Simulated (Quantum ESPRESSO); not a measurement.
# Carriers in SnI2 (invented, fluorite type), part 5 of 6

Aim: where do the bands of SnI2 (invented, fluorite type) have their extrema, how heavy are electrons and holes, and what Seebeck coefficient follows?

Quantum ESPRESSO 7.5; DFT PBEsol, scalar-relativistic, plane waves, PseudoDojo norm-conserving pseudopotentials.

So far. Step 4 (Ground state): At this level the gap is 1.35 eV on the k-mesh of the self-consistent run, which can miss the band edges. Step 6 (Bands along a path): On this path the gap is indirect, 1.31 eV, with the valence top at X and the conduction bottom between Γ and X. The least direct gap is 1.71 eV. The relaxed cell has a = 7.690 Å (conventional setting).

**9. Effective masses**

The curvature is taken from levels at small steps around each extremum, in 13 directions and at two step lengths.

bands.in

```
&CONTROL
  verbosity = 'high'
  calculation = 'bands'
  prefix      = 'x'
  outdir      = './tmp'
  pseudo_dir  = './pseudo'
/
&SYSTEM
  nbnd = 23
  ibrav       = 0
  nat         = 3
  ntyp        = 2
  ecutwfc     = 72.0
  occupations = 'fixed'
/
&ELECTRONS
  diago_full_acc = .true.
  diago_thr_init = 1.0d-9
  conv_thr         = 1.0d-12
  mixing_beta      = 0.7
  electron_maxstep = 100
/
ATOMIC_SPECIES
 Sn    118.7100  Sn.upf
 I     126.9045  I.upf
CELL_PARAMETERS angstrom
     0.000000000    3.845065202    3.845065202
     3.845065202    0.000000000    3.845065202
     3.845065202    3.845065202    0.000000000
ATOMIC_POSITIONS crystal
 Sn     0.000000000   0.000000000   0.000000000
 I      0.250000000   0.250000000   0.250000000
 I      0.750000000   0.750000000   0.750000000
K_POINTS crystal
 159
   0.000000000  0.223004719  0.223004719 1
   0.000000000  0.247483165  0.247483165 1
   0.024478445  0.223004719  0.247483165 1
   0.024478445  0.247483165  0.223004719 1
   0.017308875  0.240313594  0.257622469 1
  -0.017308875  0.240313594  0.223004719 1
   0.017308875  0.257622469  0.240313594 1
  -0.017308875  0.223004719  0.240313594 1
      [... 151 more points cut here ...]
```

Launch:

```
$ OMP_NUM_THREADS=1 mpirun -n 4 pw.x -nk 4 -in bands.in > bands.out
```

Output:

```text
[banner, memory and clock lines left out]
Program PWSCF v.7.5

     Atomic positions and unit cell read from directory:
     ./tmp/x.save/

     Message from routine setup:
     using ibrav=0 with symmetry is DISCOURAGED, use correct ibrav instead

     G-vector sticks info

     bravais-lattice index     =            0
     lattice parameter (alat)  =      10.2758  a.u.
     unit-cell volume          =     767.2515 (a.u.)^3
     number of atoms/cell      =            3
     number of atomic types    =            2
     number of electrons       =        28.00
     number of Kohn-Sham states=           23
     kinetic-energy cutoff     =      72.0000  Ry
     charge density cutoff     =     288.0000  Ry
     Exchange-correlation= PBESOL
                           (   1   4  10   8   0   0   0)

     celldm(1)=  10.275846  celldm(2)=   0.000000  celldm(3)=   0.000000
     celldm(4)=   0.000000  celldm(5)=   0.000000  celldm(6)=   0.000000

     crystal axes: (cart. coord. in units of alat)
               a(1) = (   0.000000   0.707107   0.707107 )
               a(2) = (   0.707107   0.000000   0.707107 )
               a(3) = (   0.707107   0.707107   0.000000 )

     reciprocal axes: (cart. coord. in units 2 pi/alat)
               b(1) = ( -0.707107  0.707107  0.707107 )
               b(2) = (  0.707107 -0.707107  0.707107 )
               b(3) = (  0.707107  0.707107 -0.707107 )

     PseudoPot. # 1 for Sn read from file:
     ./pseudo/Sn.upf
     Pseudo is Norm-conserving + core correction, Zval = 14.0
     Using radial grid of 1628 points,  6 beta functions with:
                l(1) =   0
                l(2) =   0
                l(3) =   1
                l(4) =   1
                l(5) =   2
                l(6) =   2

     PseudoPot. # 2 for I  read from file:
     ./pseudo/I.upf
     Pseudo is Norm-conserving + core correction, Zval =  7.0
     Using radial grid of 1182 points,  6 beta functions with:
                l(1) =   0
                l(2) =   0
                l(3) =   1
                l(4) =   1
                l(5) =   2
                l(6) =   2

     atomic species   valence    mass     pseudopotential
     Sn               14.00   118.71000     Sn( 1.00)
     I                 7.00   126.90450     I ( 1.00)

     48 Sym. Ops., with inversion, found

   Cartesian axes

     site n.     atom                  positions (alat units)
         1        Sn     tau(   1) = (   0.0000000   0.0000000   0.0000000  )
         2        I      tau(   2) = (   0.3535534   0.3535534   0.3535534  )
         3        I      tau(   3) = (   1.0606602   1.0606602   1.0606602  )

   Crystallographic axes

     site n.     atom                  positions (cryst. coord.)
         1        Sn     tau(   1) = (  0.0000000  0.0000000  0.0000000  )
         2        I      tau(   2) = (  0.2500000  0.2500000  0.2500000  )
         3        I      tau(   3) = (  0.7500000  0.7500000  0.7500000  )

     number of k points=   159
                       cart. coord. in units 2pi/alat
        k(    1) = (   0.3153763  -0.0000000   0.0000000), wk =   0.0125786
        k(    2) = (   0.3499940  -0.0000000   0.0000000), wk =   0.0125786
        k(    3) = (   0.3153763   0.0346177  -0.0000000), wk =   0.0125786
        k(    4) = (   0.3153763  -0.0000000   0.0346177), wk =   0.0125786
        k(    5) = (   0.3398547   0.0244784  -0.0000000), wk =   0.0125786
        k(    6) = (   0.3398547  -0.0244784   0.0000000), wk =   0.0125786
        [...]

                       cryst. coord.
        k(    1) = (   0.0000000   0.2230047   0.2230047), wk =   0.0125786
        k(    2) = (  -0.0000000   0.2474832   0.2474832), wk =   0.0125786
        k(    3) = (   0.0244784   0.2230047   0.2474832), wk =   0.0125786
        k(    4) = (   0.0244784   0.2474832   0.2230047), wk =   0.0125786
        k(    5) = (   0.0173089   0.2403136   0.2576225), wk =   0.0125786
        k(    6) = (  -0.0173089   0.2403136   0.2230047), wk =   0.0125786
        [...]

     Dense  grid:    63375 G-vectors     FFT dimensions: (  60,  60,  60)

     Dynamical RAM for                 wfc:       2.78 MB

     Dynamical RAM for     wfc (w. buffer):       2.78 MB

     Dynamical RAM for           str. fact:       1.93 MB

     Dynamical RAM for           local pot:       0.00 MB

     Dynamical RAM for          nlocal pot:       6.52 MB

     Dynamical RAM for                qrad:       2.73 MB

     Dynamical RAM for          rho,v,vnew:       7.84 MB

     Dynamical RAM for           G-vectors:       4.11 MB

     Dynamical RAM for          h,s,v(r/c):       0.10 MB

     Dynamical RAM for          <psi|beta>:       0.02 MB

     Dynamical RAM for                 psi:       5.56 MB

     Dynamical RAM for                hpsi:       5.56 MB

     Dynamical RAM for      wfcinit/wfcrot:       5.57 MB

     The potential is recalculated from file :
     ./tmp/x.save/charge-density

     Starting wfcs are   17 randomized atomic wfcs +    6 random wfcs

     Band Structure Calculation
     Davidson diagonalization with overlap

     Computing kpt #:     1  of    40 on this pool

     Computing kpt #:     2  of    40 on this pool

     Computing kpt #:     3  of    40 on this pool

     Computing kpt #:     4  of    40 on this pool

     Computing kpt #:     5  of    40 on this pool

     Computing kpt #:     6  of    40 on this pool

     Computing kpt #:     7  of    40 on this pool

     Computing kpt #:     8  of    40 on this pool

     Computing kpt #:     9  of    40 on this pool

     Computing kpt #:    10  of    40 on this pool

     Computing kpt #:    11  of    40 on this pool

     Computing kpt #:    12  of    40 on this pool

     Computing kpt #:    13  of    40 on this pool

     Computing kpt #:    14  of    40 on this pool

     Computing kpt #:    15  of    40 on this pool

     Computing kpt #:    16  of    40 on this pool

[...]
Computing kpt #:    33  of    40 on this pool

     Computing kpt #:    34  of    40 on this pool

     Computing kpt #:    35  of    40 on this pool

     Computing kpt #:    36  of    40 on this pool

     Computing kpt #:    37  of    40 on this pool

     Computing kpt #:    38  of    40 on this pool

     Computing kpt #:    39  of    40 on this pool

     Computing kpt #:    40  of    40 on this pool

     ethr =  1.00E-09,  avg # of iterations = 36.9

     End of band structure calculation

          k = 0.3154-0.0000 0.0000 (  7908 PWs)   bands (ev):

   -16.3957 -16.3957 -16.3954 -16.3940 -16.3940  -7.7235  -6.6247  -1.1222
     1.5612   1.5612   3.0975   3.3475   3.8629   3.8629   6.1058   7.3724
     7.3724  10.6048  11.2879  11.9234  13.5709  13.5709  14.2579

          k = 0.3500-0.0000 0.0000 (  7916 PWs)   bands (ev):

   -16.3959 -16.3957 -16.3954 -16.3939 -16.3939  -7.6769  -6.6538  -1.2678
     1.4764   1.4764   3.2815   3.3278   3.9375   3.9375   6.1136   7.5422
     7.5422  10.6965  11.3601  12.0477  13.4070  13.4070  14.4892

          k = 0.3154 0.0346-0.0000 (  7909 PWs)   bands (ev):

   -16.3957 -16.3957 -16.3954 -16.3940 -16.3940  -7.7206  -6.6276  -1.1277
     1.5621   1.5726   3.0898   3.3153   3.8688   3.8747   6.1296   7.3653
     7.3828  10.6226  11.3019  11.9064  13.5397  13.5745  14.3025

          k = 0.3154-0.0000 0.0346 (  7909 PWs)   bands (ev):

   -16.3957 -16.3957 -16.3954 -16.3940 -16.3940  -7.7206  -6.6276  -1.1277
     1.5621   1.5726   3.0898   3.3153   3.8688   3.8747   6.1296   7.3653
     7.3828  10.6226  11.3019  11.9064  13.5397  13.5745  14.3025

     [... levels at further points cut ...]
          k =-0.3136-0.3935 0.3136 (  7913 PWs)   bands (ev):

   -16.3959 -16.3957 -16.3957 -16.3937 -16.3937  -7.2154  -7.1170  -1.5985
     2.0123   2.0425   2.1948   2.9498   3.0041   4.5321   7.7214   7.7507
     8.4466  10.8197  11.6317  11.8682  13.6853  13.9594  14.4340

     XML data file, pseudopotentials, collected wavefunctions
```

Wall time 86 s (4 MPI ranks of Arm Neoverse V1, shared host); peak memory 0.08 GiB; 5.7 min of CPU time.

This step gave:

```yaml
gap: 1.306 eV
least_direct_gap_at_the_extrema: 1.706 eV
```

Principal masses from central differences at 0.008 and 0.03 1/Å; none where several bands meet, where no mass tensor could be fitted or where the gap at the point is too small for a parabola; 0.04 and 0.08 1/Å away from Γ, extrapolated to zero step, since the plane-wave count jumps with k. Band extrema:

```
      band     point  k1     k2     k3  valleys in the zone  degeneracy  E - E_VBM (eV)  direct gap there (eV)  m1 (m_e)  m2 (m_e)  m3 (m_e)  DOS mass of one valley (m_e)  conductivity mass (m_e)  non-parabolicity (1/eV)
conduction  Γ-X 0.45   0  0.223  0.223                    6           1           1.306                  2.243     0.253     0.253     0.758                         0.365                    0.325                        -
   valence         X   0    0.5    0.5                    3           1               0                  1.706     0.269      2.49      2.49                          1.19                    0.665                        -
   valence         L   0      0    0.5                    4           1         -0.2293                  3.161     0.569     0.569      2.37                         0.916                    0.762                        -
```

Cartesian directions of the cell. Directional masses, by row:

```
      band     point  branch from the edge  offset from the edge (eV)  m along 100 (m_e)  m along 010 (m_e)  m along 001 (m_e)  m along 110 (m_e)  m along 101 (m_e)  m along 011 (m_e)  m along 111 (m_e)
conduction  Γ-X 0.45                     1                          0              0.758              0.253              0.253               0.38               0.38              0.253              0.325
   valence         X                     1                          0              0.269               2.49               2.49              0.486              0.486               2.49              0.665
   valence         L                     1                          0              0.762              0.762              0.762               1.15              0.569              0.569              0.622
```

The band alignment (eV, zero at the valence-band maximum):

```
                     energy (eV)
conduction Γ-X 0.45         1.31
          valence X         0.00
          valence L        -0.23
```

The refined gap is 1.306 eV, 43 meV under the value on the ground-state mesh, which misses an extremum. Spin–orbit coupling is left out, and with these heavy atoms it can move the edges and change the masses.

[end of part 5 of 6]

[Launcher and loader lines and one remark on files are left out of these logs.]

[Logs are printed without paths, hosts, clocks, repeated set-up lines and the standing remarks that a program may print on its own settings, such as how far it seeks lower states.]

[Hosts, paths, dates, database ids (printed as entryN), source tags and the programs' standing remarks are cut or masked in the printed files.]
